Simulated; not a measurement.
# Structural relaxation of random alloy of the monoclinic HfO2-TiO2 line, x = 0.5 (96 atoms), part 2 of 4

Aim: bring random alloy of the monoclinic HfO2-TiO2 line, x = 0.5 (96 atoms) to a nearby minimum of the energy and see what moves.

Kohn-Sham DFT, PBE, PAW (set soft_2), plane waves.

The cell: 16 Ti, 16 Hf and 64 O. The host structure and its lattice constant were typed by rule, without a check against the phase diagram. No spin–orbit coupling is included.

So far. Step 2 (Single point at the start): Neighbours are counted within 2.82 Å (O-Hf), 2.64 Å (O-Ti).

### Step 3. Cell and atoms relaxed

Cell and atoms are freed together, to release stress as well as forces.

input.yaml

```yaml
crystal:
  lattice:
    - [10.023, 0.0, 0.0]
    - [0.0, 10.1205, 0.0]
    - [-1.73006, 0.0, 10.22872]
  atoms:
    [... the 96 atom lines of step 2 ...]
kpoints:
  mp_grid: { grid: [2, 2, 2] }
hamiltonian:
  xc: pbe
scf:
  occupations: { method: fermi_dirac, width: 0.025 }
output:
  forces: true
relax:
  f_tol: 0.04
  max_steps: 150
  cell: {}
```

Run with:

```sh
$ dft run input.yaml --threads 6 --pin off --max-ram 102400MiB --backend cuda --events-out ev --progress --plain --runs-dir out
```

Numbers of over 12 decimals in the logs are rounded to 6 here.

Output:

```text
[...]
GPU FFT provider: cuFFT
GPU libraries: cuBLAS 13.8.2, cuFFT 12.4.0, cuSOLVER 12.3.4
Crystal: 96 atoms, lattice volume = 1037.579 Å³
Basis set: ecut = 420 eV, 20281 PW (Γ), exchange–correlation on 144×144×144 points (8 copies of the dense FFT grid, shifted against one another)
Bands: 596, of which v1, the nominal top of the filled ones, is band 496 counted from 1 (495 counted from 0)
Symmetry: 1 space group operations
[...]
k-points: 8
[...]
GPU buffer pool allocated for 373248 grid points (all kernels)
[...]
SCF iter   1: F=—  HF=-327995.896073 eV  |F-HF|=—  |Δ(HF+E_count)|=         —  Δρ=5.91e-3  dr2=3.25e-1  ethr=1.77e-3  ⟨swp⟩=5.0  Hψ=14675  notcnv=0  defer=433
[...]
SCF iter  11: F=-327995.877443 eV  HF=-327995.877443 eV  |F-HF|=3.24e-8  |Δ(HF+E_count)|=   1.27e-8  Δρ=2.62e-6  dr2=7.97e-8  ethr=1.01e-11  ⟨swp⟩=2.1  Hψ=15416  notcnv=0
SCF 1 converged in 11 iterations: F = -327995.877443 eV  dr2 = 7.97e-8
[...]
relax step   1: F+E_penalty+E_count = -327995.87744343 eV  Δ(F+E_penalty+E_count) = +0.000e0 eV  max|allowed force component| = 2.373e0 eV/Å  Δτ_max = 0.0000 Å  P = +3.487 GPa  Ω = 1037.579 Å³  (11 SCF iters, dr2 threshold 1.00e-7 eV, accepted)
[... from here on, the SCF cycles and remarks between the steps are left out ...]
relax step   2: F+E_penalty+E_count = -328000.02105456 eV  Δ(F+E_penalty+E_count) = -4.144e0 eV  max|allowed force component| = 7.419e-1 eV/Å  Δτ_max = 0.1492 Å  P = -2.209 GPa  Ω = 1048.092 Å³  energy of the carried Pulay correction = -5.100e-2 eV  (9 SCF iters, dr2 threshold 9.60e-6 eV, accepted)
relax step   3: F+E_penalty+E_count = -328000.89714153 eV  Δ(F+E_penalty+E_count) = -8.761e-1 eV  max|allowed force component| = 1.368e0 eV/Å  Δτ_max = 0.1242 Å  P = +1.101 GPa  Ω = 1038.946 Å³  energy of the carried Pulay correction = -6.662e-3 eV  (9 SCF iters, dr2 threshold 9.60e-6 eV, accepted)
relax step   4: F+E_penalty+E_count = -328001.32300240 eV  Δ(F+E_penalty+E_count) = -4.259e-1 eV  max|allowed force component| = 6.645e-1 eV/Å  Δτ_max = 0.2000 Å  P = -0.316 GPa  Ω = 1058.138 Å³  energy of the carried Pulay correction = -9.926e-2 eV  (9 SCF iters, dr2 threshold 9.60e-6 eV, accepted)
relax step   5: F+E_penalty+E_count = -328001.50347833 eV  Δ(F+E_penalty+E_count) = -1.805e-1 eV  max|allowed force component| = 3.591e-1 eV/Å  Δτ_max = 0.1130 Å  P = +0.282 GPa  Ω = 1059.934 Å³  energy of the carried Pulay correction = -1.078e-1 eV  (8 SCF iters, dr2 threshold 9.60e-6 eV, accepted)
relax step   6: F+E_penalty+E_count = -328001.52784680 eV  Δ(F+E_penalty+E_count) = -2.437e-2 eV  max|allowed force component| = 1.456e-1 eV/Å  Δτ_max = 0.0597 Å  P = -0.007 GPa  Ω = 1064.733 Å³  energy of the carried Pulay correction = -1.307e-1 eV  (8 SCF iters, dr2 threshold 8.06e-6 eV, accepted)
relax step   7: F+E_penalty+E_count = -328001.53093184 eV  Δ(F+E_penalty+E_count) = -3.085e-3 eV  max|allowed force component| = 4.556e-2 eV/Å  Δτ_max = 0.0300 Å  P = -0.038 GPa  Ω = 1065.583 Å³  energy of the carried Pulay correction = -1.347e-1 eV  (7 SCF iters, dr2 threshold 1.32e-6 eV, accepted)
relax step   8: F+E_penalty+E_count = -328001.53312500 eV  Δ(F+E_penalty+E_count) = -2.193e-3 eV  max|allowed force component| = 1.242e-2 eV/Å  Δτ_max = 0.0187 Å  P = +0.017 GPa  Ω = 1065.370 Å³  energy of the carried Pulay correction = -1.337e-1 eV  (8 SCF iters, dr2 threshold 1.30e-7 eV, accepted)
relax step   9: F+E_penalty+E_count = -328001.70170971 eV  Δ(F+E_penalty+E_count) = -1.686e-1 eV  max|allowed force component| = 1.222e-2 eV/Å  Δτ_max = 0.0000 Å  P = +0.286 GPa  Ω = 1065.370 Å³  stress off target by 4.71e-1 GPa  SCF on the basis re-selected at this cell (its energy is not comparable with the rows above)  (8 SCF iters)
relax step  10: F+E_penalty+E_count = -328001.69298189 eV  Δ(F+E_penalty+E_count) = +8.728e-3 eV  max|allowed force component| = 1.457e-2 eV/Å  Δτ_max = 0.0213 Å  P = +0.045 GPa  Ω = 1068.088 Å³  energy of the carried Pulay correction = -1.301e-2 eV  (8 SCF iters, dr2 threshold 5.56e-7 eV, accepted)
relax step  11: F+E_penalty+E_count = -328001.69182731 eV  Δ(F+E_penalty+E_count) = +1.155e-3 eV  max|allowed force component| = 5.469e-3 eV/Å  Δτ_max = 0.0051 Å  P = +0.003 GPa  Ω = 1068.424 Å³  energy of the carried Pulay correction = -1.465e-2 eV  (8 SCF iters, dr2 threshold 1.85e-8 eV, accepted)
relax step  12: F+E_penalty+E_count = -328001.70805941 eV  Δ(F+E_penalty+E_count) = -1.623e-2 eV  max|allowed force component| = 5.473e-3 eV/Å  Δτ_max = 0.0000 Å  P = +0.013 GPa  Ω = 1068.424 Å³  stress off target by 4.16e-2 GPa  SCF on the basis re-selected at this cell (its energy is not comparable with the rows above)  (6 SCF iters)
[...]
SCF converged after 6 iterations
Free energy (F): -328001.708059 eV
[...]
Internal energy: -328001.708059 eV  (E = F + TS)
E sigma→0 (E₀):  -328001.708059 eV
Fermi energy:    12.785784 eV
[...]
--- Forces (eV/Å), atoms counted from 1 ---
  atom   1  Ti    -0.00184784     0.00023566     0.00197336
  atom   2  Hf     0.00190078     0.00357270     0.00342499
  atom   3  Hf     0.00272797    -0.00243519     0.00331019
  atom   4  Hf    -0.00109743     0.00107483    -0.00390199
  atom   5  O     -0.00040202    -0.00049659    -0.00123946
  atom   6  O      0.00009717    -0.00142137    -0.00149869
  atom   7  O      0.00003022     0.00042717     0.00035278
  atom   8  O      0.00071410    -0.00172975     0.00018014
  atom   9  O     -0.00087428    -0.00138299    -0.00010401
  atom  10  O      0.00074308    -0.00113110    -0.00090443
  atom  11  O     -0.00158198    -0.00105993    -0.00046373
  atom  12  O      0.00089088     0.00033644     0.00158072
  atom  13  Ti    -0.00276321     0.00279678     0.00114531
  atom  14  Hf    -0.00023236     0.00391722     0.00328632
[...]
atom  95  O      0.00140443    -0.00343155     0.00294348
  atom  96  O     -0.00061078     0.00063765     0.00250969
  max |Σ_I F_I| component: 5.58e-6 eV/Å
--- Stress (GPa, compression-positive) ---
        0.012900      -0.004784      -0.022003
       -0.004784       0.000096      -0.005530
       -0.022003      -0.005530       0.024654
  P = ⅓ Tr σ = 0.0125 GPa (0.125 kbar)
--- Band table (eV; the first three rows and the last of 8) ---
[...]
--- Relaxed structure (10 steps of the walk, 10 accepted, 2 SCFs on fresh bases) ---
  F+E_penalty+E_count = -328001.70805941 eV   max|allowed force component| = 5.473e-3 eV/Å   (the final SCF, on the basis selected at the relaxed cell)
  cell:  # Å, volume = 1068.4236 Å³
    - [10.103568, -0.049439, -0.080847]
    - [-0.049920, 10.124002, -0.023103]
    - [-1.826473, -0.014817, 10.460116]
  atoms:
    - { symbol: Ti, position: [0.133717, 0.028330, 0.105722] }
    - { symbol: Hf, position: [0.370512, 0.273795, 0.147607] }
    - { symbol: Hf, position: [0.367871, 0.481613, 0.399970] }
    - { symbol: Hf, position: [0.143491, 0.220475, 0.356231] }
[...]
- { symbol: O, position: [0.712418, 0.875113, 0.969346] }
```

Run time: 51 s. Hardware: 1 × NVIDIA H100 80GB HBM3 with 6 threads of AMD EPYC 7R13 (Zen 3), shared host; peak memory 1.5 GiB.

That memory is the host's; the program planned up to 17 GiB on the GPU.

The program notes that the band table was not solved further than the SCF left it.

The steps of the relaxation:

```
step  energy less that of the first step (eV)  largest force component (eV/Å)  pressure (GPa)  volume (Å³)
   1                                   0.0000                          2.3732            3.49      1037.58
   2                                  -4.1436                          0.7419           -2.21      1048.09
   3                                  -5.0197                          1.3684            1.10      1038.95
   4                                  -5.4456                          0.6645           -0.32      1058.14
   5                                  -5.6260                          0.3591            0.28      1059.93
   6                                  -5.6504                          0.1456           -0.01      1064.73
   7                                  -5.6535                          0.0456           -0.04      1065.58
   8                                  -5.6557                          0.0124            0.02      1065.37
  9*                                  -5.8243                          0.0122            0.29      1065.37
  10                                  -5.8155                          0.0146            0.04      1068.09
  11                                  -5.8144                          0.0055            0.00      1068.42
 12*                                  -5.8306                          0.0055            0.01      1068.42
```

Relaxation steps marked * repeat the geometry before them on a plane-wave basis chosen anew for their cell, so energy and pressure can jump there.

| cell as run | before | after | change |
| --- | --- | --- | --- |
| a (Å) | 10.023 | 10.104 | +0.8 % |
| b (Å) | 10.120 | 10.124 | +0.0 % |
| c (Å) | 10.374 | 10.618 | +2.4 % |
| α (°) | 90.00 | 90.16 | +0.2 % |
| β (°) | 99.60 | 100.36 | +0.8 % |
| γ (°) | 90.00 | 90.56 | +0.6 % |
| volume (Å³/atom) | 10.81 | 11.13 | +3.0 % |

The atoms that moved most (Å, as changes of fractional coordinates times the final cell):

```
atom      dx      dy      dz  length
 O82  -0.055   0.116   0.487   0.504
 O95  -0.277  -0.132   0.380   0.489
 O94  -0.204   0.073   0.417   0.470
 O83  -0.178  -0.095   0.414   0.460
 O92  -0.068   0.305   0.238   0.393
 O60   0.183  -0.134  -0.316   0.389
 O57   0.168   0.131  -0.287   0.357
 O72   0.180   0.149  -0.243   0.337
```

The relaxation changed the energy by -60.7 meV/atom, and atoms moved by 0.20 Å r.m.s., 0.50 Å at most.

### Step 4. Local order after relaxation

Bonds before and after, by the cutoffs listed below:

```csv
pair,bonds before,bonds after,mean before (Å),mean after (Å),spread before (Å),spread after (Å)
O-Hf,112,112,2.098,2.149,0.079,0.092
O-Ti,112,112,2.100,2.104,0.079,0.237
```

Density 7.22 g/cm³, 11.13 Å³ an atom.

g(r), total and by pair (bins of 0.2 Å):

| r (Å) | total | O-O | O-Hf | O-Ti | Hf-Hf | Hf-Ti | Ti-Ti |
| --- | --- | --- | --- | --- | --- | --- | --- |
| 1.80 | 0.46 | 0.00 | 0.00 | 2.04 | 0.00 | 0.00 | 0.00 |
| 2.00 | 2.10 | 0.00 | 3.63 | 5.82 | 0.00 | 0.00 | 0.00 |
| 2.20 | 1.71 | 0.00 | 5.96 | 1.75 | 0.00 | 0.00 | 0.00 |
| 2.40 | 0.59 | 0.77 | 0.53 | 0.59 | 0.00 | 0.00 | 0.00 |
| 2.60 | 1.31 | 2.75 | 0.00 | 0.38 | 0.00 | 0.00 | 0.00 |
| 2.80 | 1.09 | 2.32 | 0.00 | 0.27 | 0.00 | 0.00 | 0.00 |
| 3.00 | 0.80 | 1.78 | 0.00 | 0.00 | 0.00 | 0.00 | 0.35 |
| 3.20 | 0.48 | 0.67 | 0.00 | 0.00 | 0.31 | 1.89 | 2.58 |
| 3.40 | 0.95 | 0.70 | 0.21 | 0.14 | 7.11 | 4.23 | 4.61 |
| 3.60 | 0.86 | 0.60 | 1.01 | 0.98 | 1.84 | 1.02 | 1.50 |
| 3.80 | 1.25 | 0.71 | 1.40 | 1.98 | 1.56 | 1.50 | 2.33 |
| 4.00 | 1.38 | 1.35 | 1.38 | 1.54 | 1.86 | 1.04 | 0.60 |
| 4.20 | 1.18 | 1.04 | 1.69 | 1.29 | 0.00 | 0.57 | 0.76 |
| 4.40 | 0.98 | 0.74 | 1.40 | 1.25 | 0.00 | 0.92 | 0.52 |
| 4.60 | 0.99 | 0.51 | 1.77 | 1.63 | 0.32 | 0.08 | 0.00 |
| 4.80 | 0.77 | 0.51 | 1.14 | 1.21 | 0.00 | 0.35 | 0.00 |
| 5.00 | 0.89 | 1.20 | 0.43 | 0.52 | 0.79 | 1.65 | 0.92 |
| 5.20 | 1.02 | 1.50 | 0.56 | 0.47 | 0.86 | 1.10 | 1.10 |
| 5.40 | 1.22 | 1.57 | 0.85 | 1.08 | 1.05 | 0.51 | 1.26 |
| 5.60 | 0.89 | 0.92 | 0.86 | 0.70 | 1.04 | 1.48 | 0.75 |
| 5.80 | 0.92 | 0.86 | 0.95 | 0.79 | 1.30 | 1.54 | 0.90 |
| 6.00 | 0.87 | 0.98 | 0.76 | 0.91 | 0.46 | 0.46 | 0.73 |
| 6.20 | 1.05 | 1.33 | 0.64 | 0.82 | 1.11 | 1.29 | 1.22 |
| 6.40 | 1.16 | 0.96 | 1.29 | 1.31 | 1.39 | 1.58 | 1.05 |
| 6.60 | 1.06 | 0.77 | 1.31 | 1.29 | 1.08 | 1.46 | 0.99 |
| 6.80 | 0.88 | 0.65 | 1.22 | 1.10 | 0.57 | 0.83 | 0.57 |
| 7.00 | 0.75 | 0.73 | 0.84 | 0.77 | 0.47 | 0.70 | 0.67 |
| 7.20 | 1.15 | 1.12 | 1.04 | 1.03 | 1.67 | 1.50 | 1.99 |

Bonds by pair of elements; cutoffs follow the first minimum of g(r), held within bounds set by covalent radii, and pairs that aren't listed don't count as bonded:

```
pair A-B  cutoff (Å)  bonds  mean length (Å)  spread (Å)  shortest (Å)  B about A  A about B
    O-Hf        2.82    112             2.15       0.092          2.01       1.75          7
    O-Ti        3.01    112             2.10       0.237          1.82       1.75          7
```

How many atoms have how many bonded neighbours:

```
element  mean   3   4   7
     Hf     7   0   0  16
      O   3.5  32  32   0
     Ti     7   0   0  16
```

Bond angles (no mean is given where the spread exceeds 20°):

```
  angle  count  mean (°)  spread (°)
 O-Ti-O    336         -           -
 O-Hf-O    336         -           -
Hf-O-Ti    124       113        15.8
Ti-O-Ti     82       112        14.9
Hf-O-Hf     82       111        13.7
```

Bond length by coordination (bonds to H left out):

```csv
element,coordination,atoms,mean bond length (Å)
O,3,32,2.03
O,4,32,2.20
```

For some of the pairs, g(r) has its first main peak near 2.67 Å (O-O), 2.13 Å (O-Hf), 1.97 Å (O-Ti), 3.44 Å (Hf-Hf), 3.33 Å (Hf-Ti) and 3.37 Å (Ti-Ti). Counting bonds as in the table, all Hf atoms have 7, 50 % of O atoms have 3 and as many 4 and all Ti atoms have 7 bonded neighbours.

(Part 2 of 4 ends here.)

[Logs are printed without paths, hosts, clocks, repeated set-up lines and the standing remarks that a program may print on its own settings, such as how far it seeks lower states.]

[Hosts, paths, dates, database ids (printed as entryN), source tags and the programs' standing remarks are cut or masked in the printed files.]
